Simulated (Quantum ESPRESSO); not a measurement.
# Simulated XPS, UPS and emission spectra of MoSi2, part 2 of 14

Wanted: projected DOS of MoSi2, weighted into photoemission and X-ray emission spectra, at several levels of theory.

Quantum ESPRESSO 7.5; DFT, PBE, plane waves, ultrasoft GBRV pseudopotentials, scalar-relativistic (the session's first sound run).

So far. Step 2 (The base run: self-consistent run): The run ends at a pressure of 1.99 GPa, with forces up to 0.28 eV/Å.

The database entry behind the starting cell is an old determination (1927), so it need not match the best structure at ambient conditions.

## 3. The base run: levels for the DOS

The levels for the density of states are solved on the fixed potential, without another SCF cycle.

File nscf.in:

```
&control
  calculation = 'nscf'
  prefix = 'pes'
  outdir = './tmp'
  pseudo_dir = './pp'
  verbosity = 'high'
/
&system
  ibrav = 0
  nat = 3
  ntyp = 2
  ecutwfc = 40.0
  ecutrho = 200.0
  occupations = 'smearing'
  nbnd = 21
  smearing = 'fd'
  degauss = 0.00367
/
&electrons
  conv_thr = 1.8e-08
  mixing_beta = 0.5
  electron_maxstep = 120
  diago_full_acc = .true.
/
ATOMIC_SPECIES
Mo 95.9500 mo_pbe_v1.uspp.F.UPF
Si 28.0850 si_pbe_v1.uspp.F.UPF
CELL_PARAMETERS angstrom
 -1.600000000 1.600000000 3.930500000
 1.600000000 -1.600000000 3.930500000
 1.600000000 1.600000000 -3.930500000
ATOMIC_POSITIONS crystal
Mo 0.000000000 0.000000000 0.000000000
Si 0.667000000 0.667000000 0.000000000
Si 0.333000000 0.333000000 0.000000000
K_POINTS automatic
24 24 24 0 0 0
```

The run is started by

```
$ OMP_NUM_THREADS=1 mpirun -n 4 pw.x -nk 4 -in nscf.in > nscf.out
```

Output:

```text
[banner, memory and clock lines left out]
Program PWSCF v.7.5 starts

          URL

     Atomic positions and unit cell read from directory:
     ./tmp/pes.save/

     Message from routine setup:
     using ibrav=0 with symmetry is DISCOURAGED, use correct ibrav instead

     G-vector sticks info

     bravais-lattice index     =            0
     lattice parameter (alat)  =       8.5705  a.u.
     unit-cell volume          =     271.6091 (a.u.)^3
     number of atoms/cell      =            3
     number of atomic types    =            2
     number of electrons       =        22.00
     number of Kohn-Sham states=           21
     kinetic-energy cutoff     =      40.0000  Ry
     charge density cutoff     =     200.0000  Ry
     Exchange-correlation= SLA  PW   PBE  PBE
                           (   1   4   3   4   0   0   0)

     celldm(1)=   8.570451  celldm(2)=   0.000000  celldm(3)=   0.000000
     celldm(4)=   0.000000  celldm(5)=   0.000000  celldm(6)=   0.000000

     crystal axes: (cart. coord. in units of alat)
               a(1) = (  -0.352789   0.352789   0.866649 )
               a(2) = (   0.352789  -0.352789   0.866649 )
               a(3) = (   0.352789   0.352789  -0.866649 )

     reciprocal axes: (cart. coord. in units 2 pi/alat)
               b(1) = (  0.000000  1.417277  0.576935 )
               b(2) = (  1.417277  0.000000  0.576935 )
               b(3) = (  1.417277  1.417277  0.000000 )

     PseudoPot. # 1 for Mo read from file:
     ./pp/mo_pbe_v1.uspp.F.UPF
     Pseudo is Ultrasoft + core correction, Zval = 14.0
     Generated by new atomic code, or converted to UPF format
     Using radial grid of  889 points,  6 beta functions with:
                l(1) =   0
                l(2) =   0
                l(3) =   1
                l(4) =   1
                l(5) =   2
                l(6) =   2
     Q(r) pseudized with  6 coefficients,  rinner =    1.000   1.000   1.000
                                                       1.000   1.000

     PseudoPot. # 2 for Si read from file:
     ./pp/si_pbe_v1.uspp.F.UPF
     Pseudo is Ultrasoft + core correction, Zval =  4.0
     Generated by new atomic code, or converted to UPF format
     Using radial grid of  899 points,  6 beta functions with:
                l(1) =   0
                l(2) =   0
                l(3) =   1
                l(4) =   1
                l(5) =   2
                l(6) =   2
     Q(r) pseudized with  8 coefficients,  rinner =    0.900   0.900   0.900
                                                       0.900   0.900

     atomic species   valence    mass     pseudopotential
     Mo               14.00    95.95000     Mo( 1.00)
     Si                4.00    28.08500     Si( 1.00)

     16 Sym. Ops., with inversion, found

                                    s                        frac. trans.

      isym =  1     identity

 cryst.   s( 1) = (     1          0          0      )
                  (     0          1          0      )
                  (     0          0          1      )

 cart.    s( 1) = (  1.0000000  0.0000000  0.0000000 )
                  (  0.0000000  1.0000000 -0.0000000 )
                  ( -0.0000000 -0.0000000  1.0000000 )

      isym =  2     180 deg rotation - cart. axis [0,0,1]

 cryst.   s( 2) = (     0          1          0      )
                  (     1          0          0      )
                  (    -1         -1         -1      )

 cart.    s( 2) = ( -1.0000000 -0.0000000  0.0000000 )
                  ( -0.0000000 -1.0000000 -0.0000000 )
                  (  0.0000000  0.0000000  1.0000000 )

      isym =  3     180 deg rotation - cart. axis [0,1,0]

 cryst.   s( 3) = (     0          0          1      )
                  (    -1         -1         -1      )
                  (     1          0          0      )

 cart.    s( 3) = ( -1.0000000  0.0000000 -0.0000000 )
                  ( -0.0000000  1.0000000  0.0000000 )
                  (  0.0000000 -0.0000000 -1.0000000 )

      isym =  4     180 deg rotation - cart. axis [1,0,0]

 cryst.   s( 4) = (    -1         -1         -1      )
                  (     0          0          1      )
                  (     0          1          0      )

 cart.    s( 4) = (  1.0000000 -0.0000000 -0.0000000 )
                  ( -0.0000000 -1.0000000  0.0000000 )
                  ( -0.0000000  0.0000000 -1.0000000 )

      isym =  5     180 deg rotation - cart. axis [1,1,0]

 cryst.   s( 5) = (    -1          0          0      )
[...]
cart.    s( 5) = (  0.0000000  1.0000000 -0.0000000 )
[...]
isym =  6     180 deg rotation - cart. axis [1,-1,0]

 cryst.   s( 6) = (     0         -1          0      )
[...]
cart.    s( 6) = ( -0.0000000 -1.0000000 -0.0000000 )
[...]
isym =  7      90 deg rotation - cart. axis [0,0,-1]

 cryst.   s( 7) = (     1          1          1      )
[...]
cart.    s( 7) = ( -0.0000000  1.0000000  0.0000000 )
[...]
isym =  8      90 deg rotation - cart. axis [0,0,1]

 cryst.   s( 8) = (     0          0         -1      )
[...]
cart.    s( 8) = (  0.0000000 -1.0000000  0.0000000 )
[...]
isym =  9     inversion

 cryst.   s( 9) = (    -1          0          0      )
[...]
cart.    s( 9) = ( -1.0000000 -0.0000000 -0.0000000 )
[...]
isym = 10     inv. 180 deg rotation - cart. axis [0,0,1]

 cryst.   s(10) = (     0         -1          0      )
[...]
cart.    s(10) = (  1.0000000  0.0000000 -0.0000000 )
[...]
isym = 11     inv. 180 deg rotation - cart. axis [0,1,0]

 cryst.   s(11) = (     0          0         -1      )
[...]
cart.    s(11) = (  1.0000000 -0.0000000  0.0000000 )
[...]
isym = 12     inv. 180 deg rotation - cart. axis [1,0,0]

 cryst.   s(12) = (     1          1          1      )
[...]
cart.    s(12) = ( -1.0000000  0.0000000  0.0000000 )
[...]
isym = 13     inv. 180 deg rotation - cart. axis [1,1,0]

 cryst.   s(13) = (     1          0          0      )
[...]
cart.    s(13) = ( -0.0000000 -1.0000000  0.0000000 )
[...]
isym = 14     inv. 180 deg rotation - cart. axis [1,-1,0]

 cryst.   s(14) = (     0          1          0      )
[...]
cart.    s(14) = (  0.0000000  1.0000000  0.0000000 )
[...]
isym = 15     inv.  90 deg rotation - cart. axis [0,0,-1]

 cryst.   s(15) = (    -1         -1         -1      )
[...]
k(  100) = (   0.0000000   0.2916667  -0.1666667), wk =   0.0023148
        k(  101) = (   0.0000000   0.3333333  -0.0000000), wk =   0.0011574
        k(  102) = (   0.0000000   0.3333333   0.0416667), wk =   0.0023148
        k(  103) = (   0.0000000   0.3333333   0.0833333), wk =   0.0023148
        k(  104) = (   0.0000000   0.3333333   0.1250000), wk =   0.0023148
        k(  105) = (   0.0000000   0.3333333   0.1666667), wk =   0.0023148
        k(  106) = (   0.0000000   0.3333333   0.2083333), wk =   0.0023148
        k( 
[... cut ...]
.5905 0.2885 (  1166 PWs)   bands (ev):

   -44.6660 -18.9763 -18.9579 -18.8112   7.0602   8.7977   9.8140  10.8589
    13.3773  13.6962  14.0707  16.3727  18.2113  19.7663  19.7909  20.9831
    22.0669  25.5775  26.9279  27.6676  27.9703

     occupation numbers
     1.0000   1.0000   1.0000   1.0000   1.0000   1.0000   1.0000   1.0000
     1.0000   1.0000   1.0000   0.0017   0.0000   0.0000   0.0000   0.0000
     0.0000   0.0000   0.0000   0.0000   0.0000

          k = 0.7677 0.6496 0.2885 (  1169 PWs)   bands (ev):

   -44.6654 -18.9706 -18.9701 -18.8103   7.0735   9.0845   9.7796  10.5208
    13.3208  13.8845  13.9964  16.3405  18.2744  19.6752  20.2084  20.5598
    21.8791  25.9315  27.1932  27.2113  27.8145

     occupation numbers
     1.0000   1.0000   1.0000   1.0000   1.0000   1.0000   1.0000   1.0000
     1.0000   1.0000   1.0000   0.0032   0.0000   0.0000   0.0000   0.0000
     0.0000   0.0000   0.0000   0.0000   0.0000

          k = 0.0000-0.1181 0.2885 (  1163 PWs)   bands (ev):

   -44.6993 -18.8670 -18.7768 -18.7578   3.3361   7.9680  12.6304  13.6360
    13.8759  13.9943  16.1360  17.4792  18.1397  18.3289  20.4733  22.3938
    22.8233  22.9373  26.7919  27.3362  27.8592

     occupation numbers
     1.0000   1.0000   1.0000   1.0000   1.0000   1.0000   1.0000   1.0000
     1.0000   1.0000   0.1608   0.0000   0.0000   0.0000   0.0000   0.0000
     0.0000   0.0000   0.0000   0.0000   0.0000

          k = 0.0591-0.0591 0.2885 (  1160 PWs)   bands (ev):

   -44.6999 -18.8680 -18.7637 -18.7632   3.2861   7.9301  12.7280  13.7566
    13.9070  13.9272  16.2998  17.7363  17.7483  18.2959  20.4212  22.2622
    22.8023  22.9464  26.8059  27.7122  27.7676

     occupation numbers
     1.0000   1.0000   1.0000   1.0000   1.0000   1.0000   1.0000   1.0000
     1.0000   1.0000   0.0072   0.0000   0.0000   0.0000   0.0000   0.0000
     0.0000   0.0000   0.0000   0.0000   0.0000

          k =-0.0000-0.1772 0.3125 (  1155 PWs)   bands (ev):

[...]
23.0033  23.1466  26.2647  26.7062  27.8288

     occupation numbers
[...]
0.0000   0.0000   0.0000   0.0000   0.0000

          k = 0.0591-0.1181 0.3125 (  1156 PWs)   bands (ev):

[...]
22.9655  23.2309  26.3203  27.1802  27.5402

     occupation numbers
[...]
0.0000   0.0000   0.0000   0.0000   0.0000

          k = 0.0000-0.2362 0.3365 (  1155 PWs)   bands (ev):

[...]
23.1939  23.5165  25.6553  26.3895  27.7711

     occupation numbers
[...]
0.0000   0.0000   0.0000   0.0000   0.0000

          k = 0.0591-0.1772 0.3365 (  1153 PWs)   bands (ev):

[...]
23.1486  23.4991  25.7143  26.6789  27.5086

     occupation numbers
[...]
0.0000   0.0000   0.0000   0.0000   0.0000

          k = 0.1181-0.1181 0.3365 (  1158 PWs)   bands (ev):

[...]
occupation numbers
[...]
k = 0.0000-0.2953 0.3606 (  1151 PWs)   bands (ev):

[...]
occupation numbers
[...]
k = 0.0591-0.2362 0.3606 (  1152 PWs)   bands (ev):

[...]
occupation numbers
[...]
k = 0.1181-0.1772 0.3606 (  1155 PWs)   bands (ev):

[...]
occupation numbers
[...]
k =-0.0000-0.3543 0.3846 (  1153 PWs)   bands (ev):

[...]
occupation numbers
[...]
k = 0.0591-0.2953 0.3846 (  1158 PWs)   bands (ev):

[...]
occupation numbers
[...]
k = 0.1181-0.2362 0.3846 (  1156 PWs)   bands (ev):

[...]
occupation numbers
[...]
k = 0.1772-0.1772 0.3846 (  1159 PWs)   bands (ev):

[...]
occupation numbers
[...]
k =-1.4173-0.4134-0.1683 (  1152 PWs)   bands (ev):

[...]
k =-1.3582-0.3543-0.1683 (  1151 PWs)   bands (ev):

[...]
k =-1.2992-0.2953-0.1683 (  1152 PWs)   bands (ev):

[...]
k =-1.2401-0.2362-0.1683 (  1156 PWs)   bands (ev):

[...]
k =-0.0000 0.9449-0.1442 (  1147 PWs)   bands (ev):

[...]
k =-1.3582-0.4134-0.1442 (  1150 PWs)   bands (ev):

[...]
k =-1.2992-0.3543-0.1442 (  1148 PWs)   bands (ev):

[...]
k =-1.2401-0.2953-0.1442 (  1150 PWs)   bands (ev):

[...]
k =-1.1811-0.2362-0.1442 (  1153 PWs)   bands (ev):

[...]
k = 0.0000 0.8858-0.1202 (  1153 PWs)   bands (ev):

[...]
k = 0.0591 0.9449-0.1202 (  1152 PWs)   bands (ev):

[...]
k =-1.2992-0.4134-0.1202 (  1149 PWs)   bands (ev):

[...]
k =-1.2401-0.3543-0.1202 (  1151 PWs)   bands (ev):

[...]
k =-1.1811-0.2953-0.1202 (  1150 PWs)   bands (ev):

[...]
k = 0.0000 0.8267-0.0962 (  1156 PWs)   bands (ev):

[...]
k = 0.0591 0.8858-0.0962 (  1151 PWs)   bands (ev):

[...]
k = 0.1181 0.9449-0.0962 (  1147 PWs)   bands (ev):

[...]
k =-1.2401-0.4134-0.0962 (  1150 PWs)   bands (ev):

[...]
occupation numbers
[...]
k =-1.1811-0.3543-0.0962 (  1154 PWs)   bands (ev):

[...]
occupation numbers
[...]
k =-1.1220-0.2953-0.0962 (  1150 PWs)   bands (ev):

[...]
occupation numbers
[...]
k =-0.0000 0.7677-0.0721 (  1154 PWs)   bands (ev):

[...]
occupation numbers
[...]
k = 0.0591 0.8267-0.0721 (  1152 PWs)   bands (ev):

[...]
22.5418  24.1521  25.6332  27.2300  28.5386

     occupation numbers
[...]
0.0000   0.0000   0.0000   0.0000   0.0000

          k = 0.1181 0.8858-0.0721 (  1149 PWs)   bands (ev):

[...]
22.7981  24.1248  26.1607  27.1646  28.7846

     occupation numbers
[...]
0.0000   0.0000   0.0000   0.0000   0.0000

          k = 0.1772 0.9449-0.0721 (  1152 PWs)   bands (ev):

   -44.6842 -18.9456 -18.8462 -18.7773   5.6819   7.5702   9.7097  13.1111
    13.6504  13.9916  15.4026  16.9693  18.1017  19.4537  20.2735  22.6330
    23.3235  24.3296  26.1984  26.9850  27.9570

     occupation numbers
     1.0000   1.0000   1.0000   1.0000   1.0000   1.0000   1.0000   1.0000
     1.0000   1.0000   1.0000   0.0000   0.0000   0.0000   0.0000   0.0000
     0.0000   0.0000   0.0000   0.0000   0.0000

          k =-1.1811-0.4134-0.0721 (  1150 PWs)   bands (ev):

   -44.6846 -18.9122 -18.8476 -18.8061   5.5347   7.5251  10.3243  12.5455
    13.8855  14.1225  15.2446  16.5971  17.8003  19.3236  20.9509  22.8520
    23.9617  24.6506  25.5789  26.7450  27.2549

     occupation numbers
     1.0000   1.0000   1.0000   1.0000   1.0000   1.0000   1.0000   1.0000
     1.0000   1.0000   1.0000   0.0000   0.0000   0.0000   0.0000   0.0000
     0.0000   0.0000   0.0000   0.0000   0.0000

          k =-1.1220-0.3543-0.0721 (  1161 PWs)   bands (ev):

   -44.6847 -18.8763 -18.8484 -18.8395   5.4609   7.4746  1
```

It took 2.6 min on 4 MPI ranks of Arm Neoverse V1, shared host.

(Part 2 of 14 ends here.)

[Logs are printed without paths, hosts, clocks, repeated set-up lines and the standing remarks that a program may print on its own settings, such as how far it seeks lower states.]

[Hosts, paths, dates, database ids (printed as entryN), source tags and the programs' standing remarks are cut or masked in the printed files.]

[Maps of the electrostatic potential energy from the unnamed code leave out the sawtooth potential of an applied field or a dipole correction, so their vacuum need not be flat; work functions include it.]

[Peak lists hold at most the 14 tallest peaks of each spectrum; further lines can be left out.]
